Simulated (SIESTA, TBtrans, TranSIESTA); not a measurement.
# Transport through 4 layers of Rh in Ni(100), on the host's in-plane sites, part 2 of 4

Aim: the magnetoresistance of 4 layers of Rh in Ni(100), on the host's in-plane sites. The current runs along the third cell vector; the first and last atoms are layers of the leads.

SIESTA 5.4.2, TranSIESTA 5.4.2 and TBtrans 5.4.2; PBE, numerical atomic orbitals (SZP), PseudoDojo norm-conserving files converted to PSML; Green functions with half-infinite leads (the session's first sound run).

So far. Step 2 (Bulk run of the lead): SIESTA lists orbital radii in bohr. The longest on the lead's atoms, 6.17 bohr, is 3.26 Å, so two such orbitals overlap up to 6.53 Å; the nearest atoms of layers two apart are 8.97 Å apart. The projectors of the pseudopotentials let the Hamiltonian reach a little farther than the overlap.

### 3. Self-consistent junction, 0 V, case parallel

This step: PBE, numerical atomic orbitals (SZP), PseudoDojo norm-conserving files converted to PSML; open system by non-equilibrium Green functions (TranSIESTA 5.4.2).

The scattering region is made self-consistent with the leads attached; the density comes from a contour in the complex plane, and the charge is free to flow in or out.

DEV.fdf reads:

```
SystemLabel DEV
NumberOfAtoms 16
NumberOfSpecies 2
%block ChemicalSpeciesLabel
  1 28 Ni
  2 45 Rh
%endblock ChemicalSpeciesLabel
LatticeConstant 1.0 Ang
%block LatticeVectors
  2.489016 0.000000 0.000000
  0.000000 2.489016 0.000000
  0.000000 0.000000 30.188616
%endblock LatticeVectors
AtomicCoordinatesFormat Ang
%block AtomicCoordinatesAndAtomicSpecies
  0.000000 0.000000 0.880000 1
  1.244508 1.244508 2.640000 1
  0.000000 0.000000 4.400000 1
  1.244508 1.244508 6.160000 1
  0.000000 0.000000 7.920000 1
  1.244508 1.244508 9.680000 1
  0.000000 0.000000 11.693577 2
  1.244508 1.244508 13.960731 2
  0.000000 0.000000 16.227885 2
  1.244508 1.244508 18.495039 2
  0.000000 0.000000 20.508616 1
  1.244508 1.244508 22.268616 1
  0.000000 0.000000 24.028616 1
  1.244508 1.244508 25.788616 1
  0.000000 0.000000 27.548616 1
  1.244508 1.244508 29.308616 1
%endblock AtomicCoordinatesAndAtomicSpecies
%block DM.InitSpin
  1 0.70
  2 0.70
  3 0.70
  4 0.70
  5 0.70
  6 0.70
  11 0.70
  12 0.70
  13 0.70
  14 0.70
  15 0.70
  16 0.70
%endblock DM.InitSpin
XC.Functional GGA
XC.Authors PBE
PAO.BasisSize SZP
PAO.EnergyShift 0.01 Ry
PAO.SplitNorm 0.15
Mesh.Cutoff 300 Ry
ElectronicTemperature 300 K
Spin polarized
MaxSCFIterations 200
SCF.MustConverge true
SCF.DM.Tolerance 0.002
SCF.H.Tolerance 0.03 eV
TS.SCF.DM.Tolerance 0.0001
TS.SCF.H.Tolerance 2.205e-04 Ry
SCF.Mixer.Method Pulay
SCF.Mixer.Weight 0.05
SCF.Mixer.History 10
WriteMullikenPop 1
%block kgrid.MonkhorstPack
  10 0 0 0.0
  0 10 0 0.0
  0 0 2 0.0
%endblock kgrid.MonkhorstPack
%block TS.Elecs
  Left
  Right
%endblock TS.Elecs
%block TS.Elec.Left
  HS ELEC.TSHS
  DM-init bulk
  chemical-potential Left
  semi-inf-direction -A3
  electrode-position 1
  bulk true
  Eta 0.0001 eV
  Out-of-core true
  tbt.Out-of-core false
%endblock TS.Elec.Left
%block TS.Elec.Right
  HS ELEC.TSHS
  DM-init bulk
  chemical-potential Right
  semi-inf-direction +A3
  electrode-position end -1
  bulk true
  Eta 0.0001 eV
  Out-of-core true
  tbt.Out-of-core false
%endblock TS.Elec.Right
%block TS.ChemPots
  Left
  Right
%endblock TS.ChemPots
%block TS.ChemPot.Left
  mu V/2
  contour.eq
    begin
      C-Left
      T-Left
    end
%endblock TS.ChemPot.Left
%block TS.Contour.C-Left
  part circle
  from -130.0 eV + V/2 to -10 kT + V/2
  points 40
  method g-legendre
%endblock TS.Contour.C-Left
%block TS.Contour.T-Left
  part tail
  from prev to inf
  points 10
  method g-fermi
%endblock TS.Contour.T-Left
%block TS.ChemPot.Right
  mu -V/2
  contour.eq
    begin
      C-Right
      T-Right
    end
%endblock TS.ChemPot.Right
%block TS.Contour.C-Right
  part circle
  from -130.0 eV - V/2 to -10 kT - V/2
  points 40
  method g-legendre
%endblock TS.Contour.C-Right
%block TS.Contour.T-Right
  part tail
  from prev to inf
  points 10
  method g-fermi
%endblock TS.Contour.T-Right
TS.Elecs.Neglect.Principal true
TS.Contours.Eq.Pole 2.5 eV
%block TS.Contours.nEq
  neq
%endblock TS.Contours.nEq
%block TS.Contour.nEq.neq
  part line
  from -|V|/2 - 5 kT to |V|/2 + 5 kT
  delta 0.02 eV
  method mid-rule
%endblock TS.Contour.nEq.neq
Diag.ParallelOverK true
SaveElectrostaticPotential true
DM.UseSaveDM true
SolutionMethod transiesta
TS.Voltage 0 eV
TS.SCF.dQ.Converge false
TS.Contours.nEq.Eta 0.005 eV
```

Launch:

```console
$ OMP_NUM_THREADS=1 mpirun -n 4 siesta DEV.fdf > parallel.scf0.out
```

The program printed:

```text
[set-up: chosen lines alone; mixer, timer, moment and ruler lines and repeats of a warning are left out throughout]
                           *  WELCOME TO SIESTA  *
reinit: Reading from file DEV.fdf
reinit: System Label: DEV
Semicore shell(s) with  8 electrons included in the valence for Ni
Semicore shell(s) with  8 electrons included in the valence for Rh
# WARNING: This information might be incomplete!
siesta: System type = bulk
initatomlists: Number of atoms, orbitals, and projectors:     16   208   288
redata: Spin configuration                          = collinear
redata: Mesh Cutoff                                 =   300.0000 Ry
redata: Max. number of SCF Iter                     =      200
Total number of electrons:   284.000000
siesta: k-grid: Number of k-points = 116
Electrode: Left has very few k-points in the semi-infinite direction, at least 20 is recommended.
ts: Voltage                                         =    0.0000 Volts
ts: Electronic temperature                          =  300.000000 K
ts: Solution method                                 =    BTD
ts:           >> Electrodes <<
ts: >> Left
ts:   Semi-infinite direction for electrode         = negative wrt. E3
ts:   Chemical shift                                =    0.000000 eV
ts:   Electronic temperature                        =  300.000000 K
ts:   Bulk H, S in electrode region                 =    T
ts: >> Right
ts:   Semi-infinite direction for electrode         = positive wrt. E3
ts:   Chemical shift                                =    0.000000 eV
ts:   Electronic temperature                        =  300.000000 K
ts:   Bulk H, S in electrode region                 =    T
ts:            >> Residual contour <<
ts:    Number of poles                              =   16
ts:          >> Equilibrium contour <<
 Left principal cell is perfect!
 Right principal cell is perfect!
Attempting to read DM, EDM from TSDE file... Failed...
Attempting to read DM from file... Failed...
transiesta: Initialization run using siesta
InitMesh: MESH = 30 x 30 x 320 = 288000
InitMesh: Mesh cutoff (required, used) =   300.000   310.539 Ry
[...]
iscf     Eharris(eV)        E_KS(eV)     FreeEng(eV)     dDmax    Ef(eV) dHmax(eV)
   scf:    1   -67430.892027   -67496.318410   -67496.378524  0.917625 -0.881825 78.706184
   scf:    2   -47884.604749   -61160.630374   -61160.675896  0.362481 -2.219221**********
   scf:    3   -67471.471809   -67430.375183   -67430.433302  0.409856 -1.027821 72.281060
   scf:    4   -67440.484002   -67481.407836   -67481.469409  0.090923 -1.123718101.847694
   scf:    5   -67517.835839   -67513.323692   -67513.380262  0.039351 -1.393574 31.524311
   scf:    6   -67522.973798   -67519.080691   -67519.137664  0.026452 -2.004888 19.162520
   scf:    7   -67527.181193   -67525.858429   -67525.919060  0.056852 -3.419518 21.148996
   scf:    8   -67526.640606   -67526.392457   -67526.454245  0.009577 -3.420154 18.340959
   scf:    9   -67527.448810   -67527.009508   -67527.071407  0.004081 -3.399177 11.140812
   scf:   10   -67526.982208   -67527.015897   -67527.077782  0.001170 -3.396253 11.028064
   scf:   11   -67527.284097   -67527.182629   -67527.243683  0.011603 -3.287580  8.924683
   scf:   12   -67527.075396   -67527.404495   -67527.466343  0.007321 -3.265879  3.641958
   scf:   13   -67527.443105   -67527.462726   -67527.523956  0.002938 -3.261714  0.657493
   scf:   14   -67527.465390   -67527.465105   -67527.526323  0.000838 -3.251974  0.283611
   scf:   15   -67527.463531   -67527.464685   -67527.525780  0.000817 -3.264482  0.672771
   scf:   16   -67527.466906   -67527.465864   -67527.526820  0.001001 -3.264117  0.629273
   scf:   17   -67527.467926   -67527.467008   -67527.527834  0.001192 -3.265332  0.604024
   scf:   18   -67527.471042   -67527.469030   -67527.529512  0.001836 -3.262354  0.656820
   scf:   19   -67527.472979   -67527.471506   -67527.531671  0.002085 -3.257530  0.187402
   scf:   20   -67527.478741   -67527.475205   -67527.534612  0.003805 -3.248449  0.183079
   scf:   21   -67527.475319   -67527.475428   -67527.534739  0.000494 -3.248273  0.243549
   scf:   22   -67527.478657   -67527.477143   -67527.535996  0.002039 -3.246587  0.167092
   scf:   23   -67527.479003   -67527.478117   -67527.536661  0.001380 -3.243061  0.080982
   scf:   24   -67527.478082   -67527.478342   -67527.536682  0.001043 -3.246211  0.355011
[... further lines left out ...]
ts-q:   139.766    71.762     0.250    71.762     0.249  0.279E-01  0.946E+01
ts-scf:    6   -79042.504004   -79042.573669   -79042.573669  0.000666 -3.237758  1.147884
ts-q:   139.750    71.762     0.247    71.762     0.248  0.771E-02  0.946E+01
ts-scf:    7   -79042.313367   -79042.446957   -79042.446957  0.000931 -3.237758  0.188694
ts-q:   139.740    71.762     0.245    71.762     0.245 -0.783E-02  0.947E+01
ts-scf:    8   -79042.189981   -79042.322647   -79042.322647  0.000395 -3.237758  0.489101
ts-q:   139.743    71.762     0.245    71.762     0.245 -0.377E-02  0.947E+01
ts-scf:    9   -79042.388193   -79042.354739   -79042.354739  0.000161 -3.237758  0.265370
ts-q:   139.746    71.762     0.246    71.762     0.246  0.133E-03  0.947E+01
ts-scf:   10   -79042.414984   -79042.384423   -79042.384423  0.000166 -3.237758  0.036177
ts-q:   139.745    71.762     0.245    71.762     0.245 -0.172E-02  0.947E+01
ts-scf:   11   -79042.370675   -79042.377855   -79042.377855  0.000095 -3.237758  0.139285
ts-q:   139.748    71.762     0.246    71.762     0.246  0.214E-02  0.946E+01
ts-scf:   12   -79042.533936   -79042.455545   -79042.455545  0.000437 -3.237758  0.070875
ts-q:   139.747    71.762     0.246    71.762     0.246  0.111E-02  0.946E+01
ts-scf:   13   -79042.442196   -79042.449000   -79042.449000  0.000046 -3.237758  0.012196
ts-q:   139.747    71.762     0.246    71.762     0.246  0.932E-03  0.946E+01
ts-scf:   14   -79042.446806   -79042.447925   -79042.447925  0.000193 -3.237758  0.005434
ts-q:   139.747    71.762     0.246    71.762     0.246  0.929E-03  0.946E+01
ts-scf:   15   -79042.447747   -79042.447836   -79042.447836  0.000044 -3.237758  0.003578
ts-q:   139.747    71.762     0.246    71.762     0.246  0.884E-03  0.946E+01
ts-scf:   16   -79042.443083   -79042.445465   -79042.445465  0.000128 -3.237758  0.004117
ts-q:   139.747    71.762     0.246    71.762     0.246  0.877E-03  0.946E+01
ts-scf:   17   -79042.441036   -79042.443251   -79042.443251  0.000084 -3.237758  0.002354
SCF Convergence by DM+H criterion
max |DM_out - DM_in|         :     0.0000842536
max |H_out - H_in|      (eV) :     0.0023538718
     Q(TS) - Q(dev)          :     0.0008770891
SCF cycle converged after 17 iterations
[...]
siesta: E_KS(eV) =           -67527.6957
[...]
Max    0.425183    constrained
[...]
Max    0.425183    constrained
[...]
transiesta: Charge distribution, target =    284.00000
Total charge                  [Q]  :    146.72953    137.27135    284.00088
Device                        [D]  :     71.73763     68.00908
Left                          [E1] :    37.30907     34.45331
Left                 / device [C1] :     0.12625      0.11965
Right                         [E2] :    37.30907     34.45331
Right                / device [C2] :     0.12625      0.11964
Other                         [O]  :      0.12126      0.11636
Excess charge                [dQ]  :  8.77089E-04
[...]
siesta: Final energy (eV):
siesta:  Band Struct. =  -10098.488041
siesta:       Kinetic =   30302.054703
siesta:       Hartree =   28426.907145
siesta:         Edftu =       0.000000
siesta:       Eso     =       0.000000
siesta:    Ext. field =       0.000000
siesta:         Exch. =   -8599.557403
siesta:         Corr. =    -484.654074
siesta:     Bulk bias =       0.000000
siesta:   Exch.-corr. =   -9084.211477
siesta:  Ion-electron =  -88261.830082
siesta:       Ion-ion =  -28910.616003
siesta:       Ekinion =       0.000000
siesta: D3 dispersion =       0.000000
siesta:         Total =  -67527.695713
ts:         E-dN  =       0.000000
ts:     Band Stru =   -4735.611244
ts:       Kinetic =   12927.735650
ts:      Ion-elec =  -82402.258566
ts:         Total =  -79042.443251
siesta:         Fermi =      -3.237758
siesta: Atomic forces (eV/Ang):
siesta:      1   -0.000000    0.000000    0.000812
siesta:      2   -0.000000    0.000000    0.012773
siesta:      3    0.000000   -0.000000   -0.050400
siesta:      4   -0.000000    0.000000    0.135062
siesta:      5    0.000000   -0.000000   -0.189789
siesta:      6    0.000000   -0.000000    0.424988
siesta:      7   -0.000000    0.000000    0.318630
siesta:      8    0.000000   -0.000000    0.103769
siesta:      9    0.000000   -0.000000   -0.103870
siesta:     10   -0.000000    0.000000   -0.318488
siesta:     11    0.000000   -0.000000   -0.425183
siesta:     12    0.000000   -0.000000    0.189662
siesta:     13   -0.000000    0.000000   -0.134862
siesta:     14    0.000000   -0.000000    0.050412
siesta:     15   -0.000000    0.000000   -0.012739
siesta:     16    0.000000    0.000000   -0.000776
siesta: ----------------------------------------
siesta:    Tot   -0.000000   -0.000000    0.000000
[...]
WARNING: BASIS_ENTHALPY and BASIS_HARRIS_ENTHALPY files are deprecated. They will be removed in future releases.
[...]
Mulliken Atomic Populations:
Atom #   charge [q] valence [e]      Sz [e]  Species
     1     0.000000   18.000000    0.715166  Ni
     2    -0.000003   18.000003    0.715164  Ni
     3    -0.000212   18.000212    0.715229  Ni
     4    -0.003923   18.003923    0.715953  Ni
     5    -0.052221   18.052221    0.747181  Ni
     6     0.207768   17.792232    0.751312  Ni
     7    -0.167943   17.167943    0.322568  Rh
     8     0.016090   16.983910    0.046513  Rh
     9     0.016088   16.983912    0.046513  Rh
    10    -0.167948   17.167948    0.322565  Rh
    11     0.207780   17.792220    0.751317  Ni
    12    -0.052216   18.052216    0.747180  Ni
    13    -0.003919   18.003919    0.715954  Ni
    14    -0.000213   18.000213    0.715229  Ni
    15    -0.000003   18.000003    0.715164  Ni
    16    -0.000000   18.000000    0.715166  Ni
-------------------------------------------
 Total    -0.000877                9.458175
[...]
Job completed
Job completed
```

Elapsed: 3 min, on 4 MPI ranks of INTEL XEON PLATINUM 8581C at 2.10GHz (Emerald Rapids), shared host; peak memory 0.93 GiB.

Numbers from this step:

- orbitals: 208
- excess charge of the open region: 8.77e-4 e

Mulliken moment by atom:

```
atom  Mulliken moment (μB)
 Ni1                 0.716
 Ni2                 0.716
 Ni3                 0.716
 Ni4                 0.716
 Ni5                 0.747
 Ni6                 0.752
 Rh7                 0.322
 Rh8                 0.046
 Rh9                 0.046
Rh10                 0.322
Ni11                 0.752
Ni12                 0.747
Ni13                 0.716
Ni14                 0.716
Ni15                 0.716
Ni16                 0.716
```

The open region is not held to a fixed charge; it ends 8.8e-4 electron over neutrality, which is small.

(Continued in part 3 of 4.)

[Logs are printed without paths, hosts, clocks, repeated set-up lines and the standing remarks that a program may print on its own settings, such as how far it seeks lower states.]

[Hosts, paths, dates, database ids (printed as entryN), source tags and the programs' standing remarks are cut or masked in the printed files.]

[The hand estimate by Mott's formula is printed only where it lies within 25 % of the full integral.]
